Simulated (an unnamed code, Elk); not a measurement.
# Cu2Ni: X-ray structure factors from the self-consistent density

Structure refinements treat a crystal as free atoms side by side. For a made-up structure of Cu2Ni (cell and positions from a PBE relaxation) the runs below show what the calculated density changes in F(hkl).

Program: Elk 11.2.3 (patched build). Level of theory: DFT, PBE, all-electron APW+lo, Dirac cores, scalar-relativistic bands, static density, no spin. Results are calculated unless marked as measured.

This account leaves out most program logs.

The structure was built from a prototype and need not be the compound's stable phase.

### Step 1. Starting point

Symmetry: Amm2, No. 38, orthorhombic system. The conventional cell has a = 4.171 Å, b = 2.530 Å, c = 13.114 Å, α = 90.00°, β = 90.00°, γ = 90.00°. Cu has 8 Cu at 2.53 to 2.55 Å and 4 Ni at 2.54 to 2.55 Å nearest. Nearest to Cu lie 6 Cu at 2.51 to 2.53 Å and 6 Ni at 2.54 Å. Cu has 8 Cu at 2.52 to 2.55 Å and 4 Ni at 2.55 Å nearest. Nearest to Cu lie 10 Cu at 2.51 to 2.55 Å and 2 Ni at 2.55 Å. Ni has 4 Ni at 2.48 to 2.53 Å and 8 Cu at 2.54 to 2.55 Å nearest. Nearest to Ni lie 4 Ni at 2.48 to 2.53 Å and 8 Cu at 2.54 to 2.55 Å. Farther neighbours are not listed.

Structure file:

```cif
data_structure
_symmetry_space_group_name_H-M 'P 1'
_symmetry_Int_Tables_number 1
_cell_length_a 4.1713
_cell_length_b 6.6780
_cell_length_c 6.6780
_cell_angle_alpha 21.843
_cell_angle_beta 90.000
_cell_angle_gamma 90.000
_cell_volume 69.21
loop_
_atom_site_label
_atom_site_type_symbol
_atom_site_fract_x
_atom_site_fract_y
_atom_site_fract_z
_atom_site_occupancy
Cu1 Cu 0.50000 0.55498 0.55498 1
Cu2 Cu 0.00000 0.33312 0.33312 1
Cu3 Cu 0.00000 0.66713 0.66713 1
Cu4 Cu 0.00000 0.99832 0.99832 1
Ni5 Ni 0.50000 0.22313 0.22313 1
Ni6 Ni 0.50000 0.88582 0.88582 1
```

### Step 2. Ground state and structure factors

An all-electron density is needed, since X-rays see the cores too. Task 0 finds the density and task 195 Fourier-transforms it; tshift is off so that phases refer to the origin typed.

Contents of elk.in:

```
tasks
  0
  195

xctype
  20

spinpol
  .false.

rgkmax
  7.0

gmaxvr
  14.0

lmaxo
  7

lmaxapw
  8

swidth
  0.002

tshift
  .false.

ramdisk
  .false.

hmaxvr
  5.5

maxscl
  120

epspot
  1e-06

sppath
  './'

avec
  7.88265484063 -0.00000000000 -0.00000000000
  -0.00000000000 2.39093572652 12.39104727712
  0.00000000000 -2.39093572652 12.39104727712

atoms
  2
  'Cu.in'
  4
  0.5000000000 0.5549796732 0.5549796732   0.000000 0.000000 0.000000
  -0.0000000000 0.3331176792 0.3331176792   0.000000 0.000000 0.000000
  0.0000000000 0.6671306842 0.6671306842   0.000000 0.000000 0.000000
  -0.0000000000 0.9983242648 0.9983242648   0.000000 0.000000 0.000000
  'Ni.in'
  2
  0.5000000000 0.2231280512 0.2231280512   0.000000 0.000000 0.000000
  0.5000000000 0.8858196475 0.8858196475   0.000000 0.000000 0.000000

ngridk
  6 9 9
```

Launch:

```console
> OMP_NUM_THREADS=4 elk
```

Run time: 8.5 min. Hardware: 4 threads of Intel Xeon Platinum 8375C at 2.90GHz (Ice Lake), shared host; peak memory 0.24 GiB; 33 min of CPU time.

SFACRHO.OUT:

```text

h k l indices transformed by vhmat matrix:
   1.000000000       0.000000000       0.000000000    
   0.000000000       1.000000000       0.000000000    
   0.000000000       0.000000000       1.000000000    

      h      k      l  multipl.   |H|            Re(F)            Im(F)           |F|

      0      0      0      1   0.0000000       172.00000      0.27394643E-17   172.00000    
      0      1      1      1  0.50707460     -0.45142824     -0.59835771      0.74954613    
      0     -1     -1      1  0.50707460     -0.45142824      0.59835771      0.74954613    
      1      0      0      2  0.79708999       1.9895648      0.89560119E-14   1.9895648    
     -1     -1     -1      2  0.94471007     -0.57393790E-01  0.67714559      0.67957354    
     -1      1      1      2  0.94471007     -0.57393790E-01 -0.67714559      0.67957354    
      0     -2     -2      1   1.0141492      0.66085079      -1.9826643       2.0898999    
      0      2      2      1   1.0141492      0.66085079       1.9826643       2.0898999    
     -1     -2     -2      2   1.2899035      0.15474512E-01   4.0687249       4.0687543    
      1      2      2      2   1.2899035      0.15474512E-01  -4.0687249       4.0687543    
      0     -1      0      2   1.3381968      -1.3161452      0.83831792       1.5604535    
      0      1      0      2   1.3381968      -1.3161452     -0.83831792       1.5604535    
      0      2      1      2   1.5182292       33.323426      -55.761941       64.960332    
      0     -1     -2      2   1.5182292       33.323426       55.761941       64.960332    
      0     -3     -3      1   1.5212238       36.179609      -55.468259       66.224556    
      0      3      3      1   1.5212238       36.179609       55.468259       66.224556    
      1      0     -1      4   1.5576017       1.4630358     -0.31565281       1.4966999    
     -1      0      1      4   1.5576017       1.4630358      0.31565281       1.4966999
```

Elk indexes on the primitive cell of elk.in and gives |H| = 4π sin θ/λ in inverse bohr. Below, one row stands for each form hkl of the conventional cell (m members, Friedel mates merged), F is for one primitive cell and the density is static (no thermal factor). Free-atom factors are Waasmaier and Kirfel's, and R is Σm||F|−|F'||/Σm|F|.

| hkl | m | sin θ/λ (Å⁻¹) | abs F, DFT | neutral atoms | diff. | abs of complex diff. |
| --- | --- | --- | --- | --- | --- | --- |
| 002 | 2 | 0.076 | 0.750 | 0.545 | +0.204 | 0.212 |
| 100 | 2 | 0.120 | 1.990 | 2.678 | -0.689 | 0.689 |
| 102 | 4 | 0.142 | 0.680 | 0.990 | -0.311 | 0.388 |
| 004 | 2 | 0.152 | 2.090 | 2.455 | -0.365 | 0.367 |
| 104 | 4 | 0.194 | 4.069 | 4.422 | -0.353 | 0.358 |
| 011 | 4 | 0.201 | 1.560 | 1.909 | -0.348 | 0.354 |
| 013 | 4 | 0.228 | 64.960 | 65.702 | -0.742 | 0.897 |
| 006 | 2 | 0.229 | 66.225 | 66.983 | -0.759 | 0.902 |
| 111 | 8 | 0.234 | 1.497 | 1.789 | -0.293 | 0.295 |
| 200 | 2 | 0.240 | 128.219 | 129.809 | -1.590 | 1.590 |
| 202 | 4 | 0.252 | 0.287 | 0.139 | +0.148 | 0.236 |
| 113 | 8 | 0.258 | 107.888 | 109.249 | -1.361 | 1.381 |
| 106 | 4 | 0.258 | 106.952 | 108.310 | -1.358 | 1.378 |
| 015 | 4 | 0.275 | 0.240 | 0.362 | -0.122 | 0.236 |
| 204 | 4 | 0.284 | 1.888 | 2.063 | -0.175 | 0.176 |
| 115 | 8 | 0.300 | 2.194 | 2.061 | +0.133 | 0.155 |
| 008 | 2 | 0.305 | 3.235 | 3.157 | +0.078 | 0.149 |
| 211 | 8 | 0.313 | 1.431 | 1.573 | -0.143 | 0.146 |

### Step 3. The highest occupied states alone

An energy window below the Fermi level keeps the highest occupied states, to see at which angles they scatter; shallow core shells can lie inside it and anion s states outside. No new self-consistency is needed.

elk.in: that of step 2 with these lines changed.

```diff
@@ -1,3 +1,2 @@
 tasks
-  0
   195
@@ -40,2 +39,5 @@
 
+wsfac
+  -0.118300 0.549190
+
 sppath
```

Launch:

```console
> OMP_NUM_THREADS=4 elk
```

The job ended after 10 s (4 threads; peak memory 0.19 GiB; 25 s of CPU time).

States within 10 eV below the Fermi level hold 64.00 electrons; any levels below the window count with the cores. Their amplitudes can exceed the total, where window and core parts have opposite phase:

| hkl | sin θ/λ (Å⁻¹) | abs F, window | abs F, all |
| --- | --- | --- | --- |
| 002 | 0.076 | 0.374 | 0.750 |
| 100 | 0.120 | 1.886 | 1.990 |
| 102 | 0.142 | 0.806 | 0.680 |
| 004 | 0.152 | 1.216 | 2.090 |
| 104 | 0.194 | 1.754 | 4.069 |
| 011 | 0.201 | 1.037 | 1.560 |
| 013 | 0.228 | 17.246 | 64.960 |
| 006 | 0.229 | 17.548 | 66.225 |
| 111 | 0.234 | 0.986 | 1.497 |
| 200 | 0.240 | 33.044 | 128.219 |

### Step 4. Another functional

The difference from free atoms is small, so it is set against the change that LDA (Perdew-Wang) makes.

elk.in: that of step 3 with these lines changed.

```diff
@@ -1,2 +1,3 @@
 tasks
+  0
   195
@@ -4,3 +5,3 @@
 xctype
-  20
+  3
 
@@ -39,5 +40,2 @@
 
-wsfac
-  -0.118300 0.549190
-
 sppath
```

Launch:

```console
> OMP_NUM_THREADS=4 elk
```

It took 4.2 min on 4 threads; peak memory 0.19 GiB.

Against the first run R = 0.05 %; the largest change is -0.093 at 020.

### Step 5. Basis size

A smaller basis shows how fast F responds to it; the change is likely larger than the basis error of the first run, but doesn't show convergence.

elk.in: that of step 4 with these lines changed.

```diff
@@ -5,3 +5,3 @@
 xctype
-  3
+  20
 
@@ -11,3 +11,3 @@
 rgkmax
-  7.0
+  5.5
```

Launch:

```console
> OMP_NUM_THREADS=4 elk
```

Wall time 7.2 min (4 threads); peak memory 0.23 GiB.

Against the first run R = 0.05 %; the largest change is +0.162 at 019.

### Step 6. Settings against the effect

| run | R against the first run (%) | R against neutral atoms, low angle (%) | wall time |
| --- | --- | --- | --- |
| PBE, rgkmax 7 | 0.00 | 1.77 | 8.5 min |
| LDA (Perdew-Wang) | 0.05 | 1.81 | 4.2 min |
| rgkmax 5.5 | 0.05 | 1.81 | 7.2 min |

### Step 7. Summary of results

```yaml
r_against_neutral_atoms_sin_theta_lambda_0p3_a_minus1: 1.77 %
r_against_neutral_atoms_0p3_to_0p72_a_minus1: 0.43 %
```

Independent neutral atoms miss the calculated amplitudes by R = 1.77 % below 0.3 Å⁻¹ and 0.43 % from there to 0.72 Å⁻¹; by shells, 36.95 % below 0.15 Å⁻¹ (3 forms), 1.63 % 0.15 to 0.3 (13 forms), 0.59 % 0.3 to 0.45 (26 forms), 0.39 % above 0.45 (107 forms). Bonding, aspherical density and the tables' own atoms all enter these figures, and the runs don't part them. The largest change of an amplitude is -1.59 electrons, at 200. R counts amplitudes alone; phases shift too. Weak lines can change much in proportion: 202 goes from 0.14 to 0.29. The window's part falls from 64.0 electrons at the origin to at most 13.68 between 0.45 and 0.72 Å⁻¹, where compact states inside the window still scatter. Below 0.3 Å⁻¹ the changes that finished (LDA (Perdew-Wang) and rgkmax 5.5) move F by R = 0.05 % at most, against the 1.77 % that separates it from free atoms. The k-mesh has no finished test. These runs have no spin, though d or f shells may be open. Part of the difference isn't bonding: the tables are fits to free atoms and ions calculated by other methods than this functional. Thermal motion, anomalous dispersion and extinction are left out.

[Logs are printed without paths, hosts, clocks, repeated set-up lines and the standing remarks that a program may print on its own settings, such as how far it seeks lower states.]

[Hosts, paths, dates, database ids (printed as entryN), source tags and the programs' standing remarks are cut or masked in the printed files.]
